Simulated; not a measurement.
# λ, α²F and ρ(T) of Au-Pt-Au stack of (100) layers, part 3 of 4

How good a conductor is Au-Pt-Au stack of (100) layers when only phonons scatter, and how much computing does the answer need?

DFT PBE, scalar-relativistic, plane waves, PAW; PAW set soft_1.

So far. Step 5 (Phonons: q 2×2×1, k 6×6×1): Among the solved wavevectors the lowest mode, translations apart, is 21.8 cm⁻¹, so these are real on this k mesh. Step 6 (Electron–phonon run: q 2×2×1, k 6×6×1, scattering …): The run stops because a mode is imaginary on the scattering mesh, where no scattering rate is defined; denser k meshes, other smearings and, between solved wavevectors, finer q meshes show whether the instability is real.

### Step 7. Electron–phonon run: q 3×3×1, k 9×9×1, scattering 12×12×1

The next rung changes the q mesh, which sets the reach of the force constants and couplings; the k mesh of the density and its response.

Contents of input.yaml:

```yaml
crystal:
  lattice:
    - [2.7585911818, 0.0, 0.0]
    - [0.0, 2.7585911818, 0.0]
    - [0.0, 0.0, 31.6399998672]
  atoms:
    - { symbol: Au, position: [0.0, 0.0, 0.1678344847] }
    - { symbol: Pt, position: [0.5, 0.5, 0.2357774978] }
    - { symbol: Au, position: [0.0, 0.0, 0.3037205109] }
  periodic: [true, true, false]
kpoints:
  mp_grid: { grid: [9, 9, 1] }
hamiltonian:
  xc: pbe
  pseudopotentials: { kind: paw, paw: { folder: soft_1 } }
scf:
  occupations: { method: methfessel_paxton, width: 0.2 }
output:
  eigenvalues: true
phonons:
  method: dfpt
  qmesh: [3, 3, 1]
  temperatures: { t_max: 1000, t_step: 50 }
  qpath:
    path: [[0.0, 0.0, 0.0], [0.0, 0.5, 0.0], [0.5, 0.5, 0.0], [0.0, 0.0, 0.0]]
    npoints: 10
  electrical_resistivity:
    mesh: [12, 12, 1]
    temperatures: [20.0, 50.0, 77.0, 100.0, 150.0, 200.0, 300.0, 400.0, 600.0, 800.0]
  superconductivity: { mesh: [12, 12, 1] }
```

Launch:

```
> dft run input.yaml --threads 4 --pin off --max-ram 12288MiB --backend cpu --events-out ev --progress --plain --runs-dir out
```

Numbers of over 12 decimals in the logs are rounded to 6 here.

Log:

```text
[...]
Crystal: 3 atoms, lattice volume = 240.775 Å³
Basis set: ecut = 420 eV, 4789 PW (Γ), exchange–correlation on 40×40×432 points (8 copies of the dense FFT grid, shifted against one another)
Bands: 34, of which v1, the nominal top of the filled ones, is band 28 counted from 1 (27 counted from 0)
Symmetry: 16 space group operations
k-points: 15 of 81 (irreducible under 8 space group operations)
[...]
SCF iter   1: F=—  HF=-38826.922112 eV  |F-HF|=—  |Δ(HF+E_count)|=         —  Δρ=3.31e-2  dr2=3.37e0  ethr=3.10e-3  ⟨swp⟩=13.9  Hψ=3572  notcnv=0
[...]
SCF iter  12: F=-38826.129980 eV  HF=-38826.129980 eV  |F-HF|=1.38e-10  |Δ(HF+E_count)|=  7.57e-10  S|Δr|=    0.00e0  Δρ=2.41e-8  dr2=1.53e-12  ethr=1.00e-12  ⟨swp⟩=28.5  Hψ=4491  notcnv=0
SCF 1 converged in 12 iterations: F = -38826.129980 eV  dr2 = 1.53e-12
[...]
k-points: 15 of 81
SCF iter   1: F=—  HF=-38826.922112 eV  |F-HF|=—  |Δ(HF+E_count)|=         —  Δρ=3.31e-2  dr2=3.37e0  ethr=3.10e-3  ⟨swp⟩=13.9  Hψ=3572  notcnv=0
[...]
SCF iter  12: F=-38826.129980 eV  HF=-38826.129980 eV  |F-HF|=2.76e-10  |Δ(HF+E_count)|=  7.57e-10  S|Δr|=    0.00e0  Δρ=2.38e-8  dr2=1.51e-12  ethr=1.00e-12  ⟨swp⟩=3.8  Hψ=1388  notcnv=0
SCF 2 converged in 12 iterations: F = -38826.129980 eV  dr2 = 1.51e-12
[...]
SCF converged after 12 iterations
[...]
Free energy (F): -38826.129980 eV
[...]
Internal energy: -38826.131623 eV  (E = F + TS)
E sigma→0 (E₀):  -38826.130391 eV
Entropy (-TS):   0.001642 eV (0.547 meV/atom)
Fermi energy:    -5.493822 eV
[...]
--- Band table (eV; the first three rows and the last of 15) ---
  k-point 0: bands = [... 24 lower, -7.0100, -6.9577, -6.1642, -5.7298, -5.7298, -5.2886, -4.1091, -0.2868 (-0.3028°), ... 2 higher]
  k-point 1: bands = [... 24 lower, -7.1837, -7.1697, -6.2506, -5.6942, -5.6322, -5.4748, -3.1897, -0.0669 (-0.0810°), ... 2 higher]
  k-point 2: bands = [... 24 lower, -7.5678, -7.4861, -6.5656, -5.8682, -5.6746, -4.6745, -1.6489, 0.5605 (0.5523°), ... 2 higher]
  k-point 14: bands = [... 24 lower, -6.0452, -6.0005, -4.4569, -2.6613, -0.9808, -0.4972, 1.5622, 1.6376, ... 2 higher]
  ° read free of the cell's end (the report's vacuum.weakly_bound_levels)
[...]
ASR residual: 3.903e-5 → 0.000e0 eV/Å²; symmetrization residual: 3.041e-7 eV/Å²
[...]
ASR residual per site (eV/Å²): 2.50e-5 3.90e-5 2.57e-5
  Γ frequencies (cm⁻¹): 0.00 0.00 0.00 37.64 37.64 70.51 70.51 82.76 136.81
--- Phonons (arbitrary-q DFPT): 3 irreducible q on the 3×3×1 mesh ---
[...]
interpolated dispersion: 31 rows × 9 modes
[...]
zero-point energy: 0.051024 eV/cell   skipped modes (ω ≤ 0): 3   left out of the sums: 5.79e-4 of the cell's modes: C_V's classical limit lies that fraction below 3 k_B per atom; for a crystal, a wire or a layer, F and S can be off by more, and a phonons.interpolated_qmesh denser along its periods is the remedy for the sampling
--- Electrical resistivity: potentials and phonons of a 3×3×1 supercell ---
  scattering by harmonic phonons alone, with no dipole-dipole term; scattering by other electrons, impurities, surfaces and spin disorder is left out, and so is spin–orbit coupling
  the resistivity is that of a variational response, whose dependence on the energy is improved iteratively
  tensors lie in the sheet's plane, the Hall coefficient along its normal; that, the resistivity and the plasma energy are of the whole cell, vacuum included; the cell is 31.640 Å high
  at the Fermi level of each mesh (of a tensor half of its trace):
           mesh   spin    states/(eV spin)  plasma energy (eV)         λ      λ_tr    ħω_log (meV)
        12×12×1                     0.9185              3.6117    0.2974    0.3274           8.017
          6×6×1                     0.6992              2.9128    0.3008    0.3433           8.371
          3×3×1                     2.0145              3.1936    0.4727    1.1019           7.403
  resistivity on the deck's mesh, µΩ·cm:
     T (K)       trace/2  mesh converged            xx            yy            zz    lowest order   relaxation time
     20.00     2.9551e-1              no     2.9551e-1     2.9551e-1      0.0000e0       3.9438e-1         3.7198e-1
     50.00      2.6405e0              no      2.6405e0      2.6405e0      0.0000e0        3.0994e0          2.9383e0
     77.00      5.2266e0              no      5.2266e0      5.2266e0      0.0000e0        5.9440e0          5.6740e0
    100.00      7.3147e0              no      7.3147e0      7.3148e0      0.0000e0        8.2544e0          7.8781e0
    150.00      1.1514e1              no      1.1514e1      1.1514e1      0.0000e0        1.2952e1          1.2320e1
    200.00      1.5469e1              no      1.5469e1      1.5469e1      0.0000e0        1.7392e1          1.6516e1
    300.00      2.3083e1              no      2.3083e1      2.3083e1      0.0000e0        2.5911e1          2.4607e1
    400.00      3.0469e1              no      3.0469e1      3.0469e1      0.0000e0        3.4155e1          3.2469e1
    600.00      4.4723e1              no      4.4723e1      4.4723e1      0.0000e0        5.0562e1          4.7720e1
    800.00      5.8475e1              no      5.8475e1      5.8475e1      0.0000e0        6.7492e1          6.2577e1
  sheet resistance at 20 K: 0.9340 Ω
  mean free path at 20 K (of a tensor half of its trace): 1304 nm by what each carries, 1022 by the Fermi surface alone
  Hall coefficient in a weak field at 20 K (along the normal): -5.918e-10 m³/C (as a tensor it moves by 43.0 % between the two finest meshes); by each state's relaxation time: (none: it, or that of a finer mesh, parts from a neighbouring mesh's by over half of the finer one's); by a constant relaxation time: -6.915e-10 m³/C
  sheet resistance at 50 K: 8.346 Ω
[...]
sheet resistance at 77 K: 16.52 Ω
[...]
sheet resistance at 100 K: 23.12 Ω
[...]
sheet resistance at 150 K: 36.39 Ω
[...]
sheet resistance at 200 K: 48.89 Ω
[...]
sheet resistance at 300 K: 72.96 Ω
[...]
sheet resistance at 400 K: 96.30 Ω
[...]
sheet resistance at 600 K: 141.4 Ω
[...]
sheet resistance at 800 K: 184.8 Ω
[...]
the resistivity times a path that all electrons share, by the Fermi surface of the deck's mesh alone (half of the trace): 3.019e-15 Ω·m²
  not converged in the mesh (λ; λ_tr; the resistivity at 20 K by 58.92 %; the resistivity at 50 K by 51.96 %; the resistivity at 77 K by 52.66 %; the resistivity at 100 K by 54.23 %; the resistivity at 150 K by 57.09 %; the resistivity at 200 K by 58.98 %; the resistivity at 300 K by 62.07 %; the resistivity at 400 K by 65.16 %; the resistivity at 600 K by 70.74 %; the resistivity at 800 K by 74.96 %): between neighb [...]
  vibrations of 9 cells: unjudged by the run; compare a larger repeat
  the changes of the potential over all sites missed a rigid shift's by 1.24 % (the site terms' by 0.02 %)
--- Superconductivity: potentials and phonons of a 3×3×1 supercell ---
           mesh         λ    ħω_log (meV)  μ* declared at (meV)
        12×12×1    0.2974           8.017               10.397
          6×6×1    0.3008           8.371               10.784
          3×3×1    0.4727           7.403                9.820
  λ by the species' shares of the modes' patterns: Au 0.1721, Pt 0.1253
  with the Fermi level up to 19.5 meV (the hardest mode) off, states and modes as they are: density of states 0.6960 to 0.9720 /eV of one spin and cell, λ 0.2305 to 0.3165
  transition temperature on the deck's mesh (K), isotropic and anisotropic, restricted to the Fermi surface (FSR) and over the full bandwidth (FBW), and the last with the density of states resolved in a narrower window:
        μ*   McMillan   Allen–Dynes      iso. FSR      iso. FBW    aniso. FSR    aniso. FBW  narrow window
      0.08      0.099         0.101    none_found    none_found         0.216         0.224          0.222
      0.10      0.041         0.042    none_found    none_found         0.126         0.131          0.130
      0.12      0.013         0.013    none_found    none_found    none_found    none_found     none_found
      0.13      0.006         0.006    none_found    none_found    none_found    none_found     none_found
      0.14      0.003         0.003    none_found    none_found    none_found    none_found     none_found
      0.16      0.000         0.000    none_found    none_found    none_found    none_found     none_found
      0.20      0.000         0.000    none_found    none_found    none_found    none_found     none_found
  none_found: no transition down to 0.1 K
  isotope coefficients −∂ln Tc/∂ln M under μ* = 0.13, the force constants as they are, of the isotropic transitions restricted to the Fermi surface and over the full bandwidth: Au - and -, Pt - and -
  gaps at the Fermi level over the full bandwidth under μ* = 0.1, 0.033 K: 0.002 to 0.038 meV
  not converged in the mesh (the transition temperature): between neighbouring meshes, the two finest first, λ moves by 1.16 % and 57.11 % and the anisotropic transition temperature over the full bandwidth at μ* = 0.13 by (not known) and 1007.04 %; converged means that the two finest part by at most 2.00 % and 5.00 %
  vibrations of 9 cells: unjudged by the run; compare a larger repeat
[...]
```

Wall time 5.4 min (4 threads of Arm Neoverse V1, shared host); peak memory 3 GiB.

Numbers from this step:

```
zero point energy                                                              : 0.05102 eV/cell
share of imaginary modes in the plain interpolation between solved wavevectors : 0
highest frequency, solved or plainly interpolated                              : 157.1 cm⁻¹
cell height                                                                    : 31.64 Å
sheet resistance 300K                                                          : 72.96 Ω/square, mean in the plane
resistivity at 300 K                                                           : 23.08 μΩ cm, mean of the axes, of the whole cell with its vacuum
coupling constant λ                                                            : 0.2974
density of states at the Fermi level                                           : 0.9185 states/eV a spin and cell
log mean phonon energy ħω_log                                                  : 8.017 meV
transport coupling constant λ_tr                                               : 0.3274, 0.3274, 0 (xx, yy, zz)
Drude plasma energy                                                            : 3.612, 3.612, 0 eV (xx, yy, zz), of the whole cell with its vacuum
second-moment phonon energy ħω₂                                                : 10.40 meV
```

Some points of the scattering mesh along the symmetry lines, up to three branches each (those of largest λ), at most 39 rows; the frequencies are those of the scattering step, which can differ from the solved and plainly interpolated ones; single rows converge slowly. Mode couplings:

```tsv
q1	q2	q3	branch	ħω (meV)	λ_q	half width (meV)
0	0.3333	0	3	5.73	0.0647	0.00613
0	0.3333	0	4	6.46	0.0535	0.00643
0	0.3333	0	5	9	0.047	0.011
0.0833	0.5	0	1	5.15	0.0387	0.00297
0.0833	0.5	0	5	9.63	0.0335	0.00897
0.0833	0.5	0	6	9.9	0.241	0.068
0.4167	0.5	0	1	7.76	0.0613	0.0106
0.4167	0.5	0	4	14.81	0.0627	0.0397
0.4167	0.5	0	5	14.86	0.108	0.0689
0.3333	0.3333	0	1	6.84	0.0901	0.0121
0.3333	0.3333	0	4	13.39	0.063	0.0326
0.3333	0.3333	0	5	14.17	0.062	0.0359
```

The self-energy step met imaginary modes, so this run fell back to plain Fourier phonons and is not comparable with runs that kept it. Some states were left unconverged by the eigensolver. By its own test the run is not converged in the mesh. λ = 0.297 and 73.0 Ω per square at 300 K. The run's own test puts 62 % between its two finest meshes on the component of the resistivity at 300 K that moves most, so it is not converged.

### Step 8. Electron–phonon run: scattering mesh 20×20×1

The next rung changes the scattering mesh, which samples the Fermi surface.

Changes to input.yaml since step 7:

```diff
@@ -27,4 +27,4 @@
   electrical_resistivity:
-    mesh: [12, 12, 1]
+    mesh: [20, 20, 1]
     temperatures: [20.0, 50.0, 77.0, 100.0, 150.0, 200.0, 300.0, 400.0, 600.0, 800.0]
-  superconductivity: { mesh: [12, 12, 1] }
+  superconductivity: { mesh: [20, 20, 1] }
```

Log:

```text
[...]
Crystal: 3 atoms, lattice volume = 240.775 Å³
Basis set: ecut = 420 eV, 4789 PW (Γ), exchange–correlation on 40×40×432 points (8 copies of the dense FFT grid, shifted against one another)
Bands: 34, of which v1, the nominal top of the filled ones, is band 28 counted from 1 (27 counted from 0)
Symmetry: 16 space group operations
k-points: 15 of 81 (irreducible under 8 space group operations)
[...]
none_found: no transition down to 0.1 K
[...]
not converged in the mesh (λ, the transition temperature): between neighbouring meshes, the two finest first, λ moves by 26.06 % and 16.12 % and the anisotropic transition temperature over the full bandwidth at μ* = 0.13 by (not known) and nothing (neither mesh has one); converged means that the two finest part by at most 2.00 % and 5.00 %
  vibrations of 9 cells: unjudged by the run; compare a larger repeat
[...]
[key lines of the parts left out:]
SCF converged after 12 iterations
Free energy (F): -38826.129980 eV
Fermi energy:    -5.493822 eV
```

Elapsed: 5.7 min, on 4 threads; peak memory 3 GiB; 22 min of CPU time.

This step gave:

```
sheet resistance 300K                : 86.39 Ω/square, mean in the plane
resistivity at 300 K                 : 27.33 μΩ cm, mean of the axes, of the whole cell with its vacuum
coupling constant λ                  : 0.3262
density of states at the Fermi level : 0.9941 states/eV a spin and cell
log mean phonon energy ħω_log        : 8.291 meV
transport coupling constant λ_tr     : 0.3964, 0.3964, 0 (xx, yy, zz)
Drude plasma energy                  : 3.578, 3.578, 0 eV (xx, yy, zz), of the whole cell with its vacuum
second-moment phonon energy ħω₂      : 10.58 meV
```

The self-energy step met imaginary modes, so this run fell back to plain Fourier phonons and is not comparable with runs that kept it. Some states were left unconverged by the eigensolver. By its own test the run is not converged in the mesh. λ = 0.326 and 86.4 Ω per square at 300 K, against 0.297 and 73.0 in the run with q 3×3×1, k 9×9×1, scattering 12×12×1 (+9.7 % and +18.4 %). The run's own test puts 20 % between its two finest meshes on the component of the resistivity at 300 K that moves most, more than that change. By the run's own test λ moves by 26 % between its two finest scattering meshes.

(Continued in part 4 of 4.)

[Logs are printed without paths, hosts, clocks, repeated set-up lines and the standing remarks that a program may print on its own settings, such as how far it seeks lower states.]

[Hosts, paths, dates, database ids (printed as entryN), source tags and the programs' standing remarks are cut or masked in the printed files.]
